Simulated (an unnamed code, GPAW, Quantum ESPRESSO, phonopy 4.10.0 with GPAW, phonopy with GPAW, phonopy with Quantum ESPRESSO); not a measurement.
# KSb3 (Pm-3m): zone-centre modes from displaced atoms, part 2 of 2

Aim: the zone-centre modes of KSb3 (Pm-3m) from the forces on displaced atoms, in more than one program.

Quantum ESPRESSO 7.5; DFT PBEsol, scalar-relativistic, plane waves, PseudoDojo norm-conserving pseudopotentials (first level; the others are named where they enter).

So far. Step 5 (From forces to phonons, Quantum ESPRESSO PBEsol (own …): The lowest optical mode at Γ lies at 32 cm⁻¹. Step 6 (Displaced cells, GPAW LDA): The largest force components lie between 0.042 and 0.11 eV/Å.

The structure was built from a prototype and need not be the compound's stable phase.

**7. From forces to phonons, GPAW LDA**

Level of this step: DFT LDA, scalar-relativistic, plane waves, GPAW PAW setups (phonopy 4.10.0 with GPAW).

The input, phonons.py:

```python
import numpy as np
import phonopy

ph = phonopy.load('phonopy_disp.yaml', produce_fc=False, is_nac=False)
f = np.load('forces.npy')
ph.forces = f - f.mean(axis=1, keepdims=True)
ph.produce_force_constants()
ph.symmetrize_force_constants()
ph.run_qpoints([[0, 0, 0]])
print('THz', np.round(ph.qpoints.frequencies[0], 3))
ph.set_irreps([0, 0, 0], degeneracy_tolerance=0.05)
ph.show_irreps()
```

The run is started by

```sh
$ python phonons.py
```

What it wrote:

```text
THz [-0.547 -0.547 -0.547 -0.     0.     0.     2.016  2.016  2.016  5.266
  5.266  5.266]

-------------------------------
  Irreducible representations
-------------------------------
q-point: [0. 0. 0.]
Point group: m-3m
Point group at q-point: m-3m

Original rotation matrices:

     1         2         3         4         5         6
 --------  --------  --------  --------  --------  --------
  1  0  0  -1  0  0   0 -1  0   0  1  0  -1  0  0   1  0  0
  0  1  0   0 -1  0   1  0  0  -1  0  0   0 -1  0   0  1  0
  0  0  1   0  0 -1   0  0  1   0  0 -1   0  0  1   0  0 -1

     7         8         9        10        11        12
 --------  --------  --------  --------  --------  --------
  0  1  0   0 -1  0   1  0  0  -1  0  0   0 -1  0   0  1  0
 -1  0  0   1  0  0   0 -1  0   0  1  0  -1  0  0   1  0  0
  0  0  1   0  0 -1   0  0 -1   0  0  1   0  0 -1   0  0  1

    13        14        15        16        17        18
 --------  --------  --------  --------  --------  --------
 -1  0  0   1  0  0   0  1  0   0 -1  0   0  0  1   0  0 -1
  0  1  0   0 -1  0   1  0  0  -1  0  0   1  0  0  -1  0  0
  0  0 -1   0  0  1   0  0 -1   0  0  1   0  1  0   0 -1  0

    19        20        21        22        23        24
 --------  --------  --------  --------  --------  --------
  0  0  1   0  0 -1   0  0  1   0  0 -1   0  0  1   0  0 -1
  0 -1  0   0  1  0  -1  0  0   1  0  0   0  1  0   0 -1  0
  1  0  0  -1  0  0   0 -1  0   0  1  0  -1  0  0   1  0  0

    25        26        27        28        29        30
 --------  --------  --------  --------  --------  --------
  0  0 -1   0  0  1   0  0 -1   0  0  1   0  0 -1   0  0  1
  1  0  0  -1  0  0   0 -1  0   0  1  0  -1  0  0   1  0  0
  0 -1  0   0  1  0  -1  0  0   1  0  0   0  1  0   0 -1  0

    31        32        33        34        35        36
 --------  --------  --------  --------  --------  --------
  0  0 -1   0  0  1   0  1  0   0 -1  0   1  0  0  -1  0  0
[...]
37        38        39        40        41        42
 --------  --------  --------  --------  --------  --------
[...]
43        44        45        46        47        48
 --------  --------  --------  --------  --------  --------
[...]
Transformation matrix:

 1.000  0.000  0.000
 0.000  1.000  0.000
 0.000  0.000  1.000

Rotation matrices after transformation matrix:

     E         i        C4        S4       C4^2       sgh
 --------  --------  --------  --------  --------  --------
[...]
C4        S4       C4^2       sgh       C2        sgd
 --------  --------  --------  --------  --------  --------
[...]
C4^2       sgh       C2        sgd       C3        S6
 --------  --------  --------  --------  --------  --------
[...]
C2        sgd       C3        S6        C4        S4
 --------  --------  --------  --------  --------  --------
[...]
C3        S6        C2        sgd       C3        S6
 --------  --------  --------  --------  --------  --------
[...]
C4        S4        C3        S6        C4        S4
 --------  --------  --------  --------  --------  --------
[...]
0  1  0   0 -1  0   0  0  1   0  0 -1   0  0  1   0  0 -1
  1  0  0  -1  0  0   1  0  0  -1  0  0   0 -1  0   0  1  0

    C3        S6        C2        sgd       C3        S6
 --------  --------  --------  --------  --------  --------
  0 -1  0   0  1  0  -1  0  0   1  0  0   0 -1  0   0  1  0
  0  0  1   0  0 -1   0  0  1   0  0 -1   0  0 -1   0  0  1
 -1  0  0   1  0  0   0  1  0   0 -1  0   1  0  0  -1  0  0

    C2        sgd       C3        S6        C4        S4
 --------  --------  --------  --------  --------  --------
 -1  0  0   1  0  0   0  1  0   0 -1  0   1  0  0  -1  0  0
  0  0 -1   0  0  1   0  0 -1   0  0  1   0  0 -1   0  0  1
  0 -1  0   0  1  0  -1  0  0   1  0  0   0  1  0   0 -1  0

Character table:

  1 (  -0.547): T1u
    ( 3,   0.0) ( 3, 180.0) ( 1,   0.0) ( 1, 180.0) ( 1, 180.0) ( 1,   0.0)
    ( 1,   0.0) ( 1, 180.0) ( 1, 180.0) ( 1,   0.0) ( 1, 180.0) ( 1,   0.0)
    ( 1, 180.0) ( 1,   0.0) ( 1, 180.0) ( 1,   0.0) ( 0,   0.0) ( 0,   0.0)
    ( 1, 180.0) ( 1,   0.0) ( 0,   0.0) ( 0,   0.0) ( 1,   0.0) ( 1, 180.0)
    ( 0,   0.0) ( 0,   0.0) ( 1, 180.0) ( 1,   0.0) ( 0,   0.0) ( 0,   0.0)
    ( 1,   0.0) ( 1, 180.0) ( 0,   0.0) ( 0,   0.0) ( 1,   0.0) ( 1, 180.0)
    ( 0,   0.0) ( 0,   0.0) ( 1, 180.0) ( 1,   0.0) ( 0,   0.0) ( 0,   0.0)
    ( 1, 180.0) ( 1,   0.0) ( 0,   0.0) ( 0,   0.0) ( 1,   0.0) ( 1, 180.0)

  4 (  -0.000): T1u
    ( 3,   0.0) ( 3, 180.0) ( 1,   0.0) ( 1, 180.0) ( 1, 180.0) ( 1,   0.0)
    ( 1,   0.0) ( 1, 180.0) ( 1, 180.0) ( 1,   0.0) ( 1, 180.0) ( 1,   0.0)
    ( 1, 180.0) ( 1,   0.0) ( 1, 180.0) ( 1,   0.0) ( 0,   0.0) ( 0,   0.0)
    ( 1, 180.0) ( 1,   0.0) ( 0,   0.0) ( 0,   0.0) ( 1,   0.0) ( 1, 180.0)
    ( 0,   0.0) ( 0,   0.0) ( 1, 180.0) ( 1,   0.0) ( 0,   0.0) ( 0,   0.0)
    ( 1,   0.0) ( 1, 180.0) ( 0,   0.0) ( 0,   0.0) ( 1,   0.0) ( 1, 180.0)
    ( 0,   0.0) ( 0,   0.0) ( 1, 180.0) ( 1,   0.0) ( 0,   0.0) ( 0,   0.0)
    ( 1, 180.0) ( 1,   0.0) ( 0,   0.0) ( 0,   0.0) ( 1,   0.0) ( 1, 180.0)

  7 (   2.016): T2u
[...]
10 (   5.266): T1u
    ( 3,   0.0) ( 3, 180.0) ( 1,   0.0) ( 1, 180.0) ( 1, 180.0) ( 1,   0.0)
    ( 1,   0.0) ( 1, 180.0) ( 1, 180.0) ( 1,   0.0) ( 1, 180.0) ( 1,   0.0)
    ( 1, 180.0) ( 1,   0.0) ( 1, 180.0) ( 1,   0.0) ( 0,   0.0) ( 0,   0.0)
    ( 1, 180.0) ( 1,   0.0) ( 0,   0.0) ( 0,   0.0) ( 1,   0.0) ( 1, 180.0)
    ( 0,   0.0) ( 0,   0.0) ( 1, 180.0) ( 1,   0.0) ( 0,   0.0) ( 0,   0.0)
    ( 1,   0.0) ( 1, 180.0) ( 0,   0.0) ( 0,   0.0) ( 1,   0.0) ( 1, 180.0)
    ( 0,   0.0) ( 0,   0.0) ( 1, 180.0) ( 1,   0.0) ( 0,   0.0) ( 0,   0.0)
    ( 1, 180.0) ( 1,   0.0) ( 0,   0.0) ( 0,   0.0) ( 1,   0.0) ( 1, 180.0)
```

Worked out from the results:

```yaml
highest_optical_zone_centre_mode_no_lo_to_term: 175.7 cm⁻¹
lowest_optical_zone_centre_mode: -18.23 cm⁻¹
```

No LO-TO term; unit eigenvectors of the mass-weighted matrix. Modes at Γ, with each element's share of the kinetic energy (negative means imaginary):

```
mode  frequency (cm⁻¹)  symmetry  K %  Sb %
   1             -18.2       T1u    5    95
   2             -18.2       T1u    5    95
   3             -18.2       T1u    5    95
   4               0.0       T1u   10    90
   5               0.0       T1u   10    90
   6               0.0       T1u   10    90
   7              67.2       T2u    0   100
   8              67.2       T2u    0   100
   9              67.2       T2u    0   100
  10             175.7       T1u   85    15
  11             175.7       T1u   85    15
  12             175.7       T1u   85    15
```

Displacements in mode 1 (-18.2 cm⁻¹), the largest set to 1:
```
K1  -0.18 -0.14 -0.47
Sb2  0.38 -0.13 -0.42
Sb3 -0.16  0.30 -0.42
Sb4 -0.16 -0.13  1.00
```

Displacements in mode 12 (175.7 cm⁻¹), the largest set to 1:
```
K1   0.00  0.00  1.00
Sb2  0.00  0.00 -0.17
Sb3  0.00  0.00 -0.17
Sb4  0.00  0.00  0.01
```

The highest optical mode goes from 182 cm⁻¹ in the first level to 176 cm⁻¹ in the same cell, which was relaxed with PBEsol and not with LDA. An imaginary mode of 18i cm⁻¹ appears.

**8. Side by side: Quantum ESPRESSO PBEsol PseudoDojo 72 (own cell) and GPAW LDA 500**

Both runs label their modes, so like is set beside like.

Numbers from this step:

```
root-mean-square difference : 29.43 cm⁻¹
largest difference          : 50.2 cm⁻¹
```

Optical modes, paired by symmetry label. Frequencies side by side, by row:

```
q (reciprocal lattice)  mode  Quantum ESPRESSO PBEsol PseudoDojo 72 (own cell) (cm⁻¹)  GPAW LDA 500 (cm⁻¹)
                 0 0 0     4                                                    31.97               -18.23
                 0 0 0     5                                                    31.97               -18.23
                 0 0 0     6                                                    31.97               -18.23
                 0 0 0     7                                                    73.37                67.25
                 0 0 0     8                                                    73.37                67.25
                 0 0 0     9                                                    73.37                67.25
                 0 0 0    10                                                    182.1                175.7
                 0 0 0    11                                                    182.1                175.7
                 0 0 0    12                                                    182.1                175.7
```

The largest difference on the solved modes is 50.2 cm⁻¹, 28 % of the first level's highest frequency, on a mode that goes from 32 to 18i cm⁻¹.

**9. Forces on displaced atoms, GPAW LDA dzp**

Atomic orbitals (dzp) on a grid make a smaller and less complete basis than plane waves.

This step: DFT LDA, scalar-relativistic, numerical atomic orbitals (dzp), GPAW PAW setups (GPAW 26.7.0).

The input, forces.py:

```python
import os
import numpy as np
from ase.io import read, write
from gpaw import GPAW, FermiDirac
from glob import glob
from ase.parallel import parprint, world

def calculator(label):
    return GPAW(mode='lcao', basis='dzp', h=0.14, xc='LDA', kpts={'size': (10, 10, 10), 'gamma': True},
                occupations=FermiDirac(0.1), convergence={'density': 1e-7}, maxiter=200, txt=label + '.txt')

forces = []
for name in sorted(glob('POSCAR-*')):
    atoms = read(name, format='vasp')
    atoms.calc = calculator(name.replace('POSCAR', 'disp'))
    forces.append(atoms.get_forces())
    parprint(name, 'energy', round(atoms.get_potential_energy(), 6), 'eV  largest force', round(float(abs(forces[-1]).max()), 5), 'eV/A', flush=True)
if world.rank == 0:
    np.save('forces.npy', np.array(forces))
```

The input, POSCAR:

```
K  Sb
 1.0000000000000000
     4.7904187999999985    0.0000000000000000    0.0000000000000000
     0.0000000000000000    4.7904187999999985    0.0000000000000000
     0.0000000000000000    0.0000000000000000    4.7904187999999985
 K   Sb 
   1   3
Direct
  0.0000000000000000  0.0000000000000000  0.0000000000000000
  0.0000000000000000  0.5000000000000000  0.5000000000000000
  0.5000000000000000  0.0000000000000000  0.5000000000000000
  0.5000000000000000  0.5000000000000000  0.0000000000000000
```

The input, displace.py:

```python
import phonopy
from phonopy.interface.calculator import read_crystal_structure, write_supercells_with_displacements

cell, info = read_crystal_structure('POSCAR', interface_mode='vasp')
ph = phonopy.Phonopy(cell, supercell_matrix=[1, 1, 1], primitive_matrix='P')
ph.generate_displacements(distance=0.03)
write_supercells_with_displacements('vasp', ph.supercell, ph.supercells_with_displacements)
ph.save('phonopy_disp.yaml')
print(len(ph.supercells_with_displacements), 'displaced supercells of', len(ph.supercell), 'atoms')
```

The run is started by

```sh
$ python displace.py
$ mpirun -n 4 gpaw python forces.py
```

What it wrote:

```text
POSCAR-001 energy -15.252288 eV  largest force 0.14943 eV/A
```

The run was cut off at its time limit.

The time allotted to this level ran out, so this level gives no phonons.

**10. The ladder**

Results are set side by side.

Optical modes at the zone centre, no LO-TO term. Levels:

```
                                           level  volume (Å³/atom)  highest (cm⁻¹)  median (cm⁻¹)  lowest optical (cm⁻¹)  imaginary modes
Quantum ESPRESSO PBEsol PseudoDojo 72 (own cell)             27.48           182.1           73.4                     32                0
                                    GPAW LDA 500             27.48           175.7           67.2                  -18.2                3
```

The highest mode spans 175.7 to 182.1 cm⁻¹ over the rows.

**11. Outcome**

| Item | Value |
| --- | --- |
| space group after relaxation | Pm-3m |
| highest and lowest optical mode, Quantum ESPRESSO PBEsol PseudoDojo 72 (own cell) | 182 and 32 cm⁻¹ |
| highest and lowest optical mode, GPAW LDA 500 | 176 and -18 cm⁻¹ |
| highest optical zone-centre mode (no LO-TO term) (first level) | 182.1 cm⁻¹ |

With Quantum ESPRESSO PBEsol the optical modes of KSb3 at the zone centre run from 32 to 182 cm⁻¹, so it is stable at Γ. In the first level's cell, GPAW LDA 500 misses Quantum ESPRESSO PBEsol PseudoDojo 72 by 16 % of its highest frequency (root mean square). Imaginary modes count as negative numbers here; near zero a small change of the force constants moves a frequency far, so these shares overstate differences in soft modes and another measure could rank the levels otherwise. The levels ran on unlike k meshes (10×10×10 and 8×8×8), which enters the differences in a metal. No phonons were obtained from GPAW LDA dzp. Only GPAW LDA 500 has imaginary modes at the zone centre. These are harmonic frequencies at zero temperature: anharmonic shifts and linewidths and thermal expansion are left out. Spin-orbit coupling is left out, which can matter for the heavy elements here. The functional closes or nearly closes the gap here, so the crystal was run with smearing as for a metal, whatever it is in nature. The unnamed code's run uses PAW files made for PBE under another functional. The structure is a hypothetical one, built on a prototype. The electrons are smeared by 0.1 eV in the forces, which acts like an electron temperature; in a metal or semimetal, modes can move by several per cent with it and with the k mesh.

[Host names and launcher messages were left out of these logs when they were recorded.]

[Logs are printed without paths, hosts, clocks, repeated set-up lines and the standing remarks that a program may print on its own settings, such as how far it seeks lower states.]

[Hosts, paths, dates, database ids (printed as entryN), source tags and the programs' standing remarks are cut or masked in the printed files.]
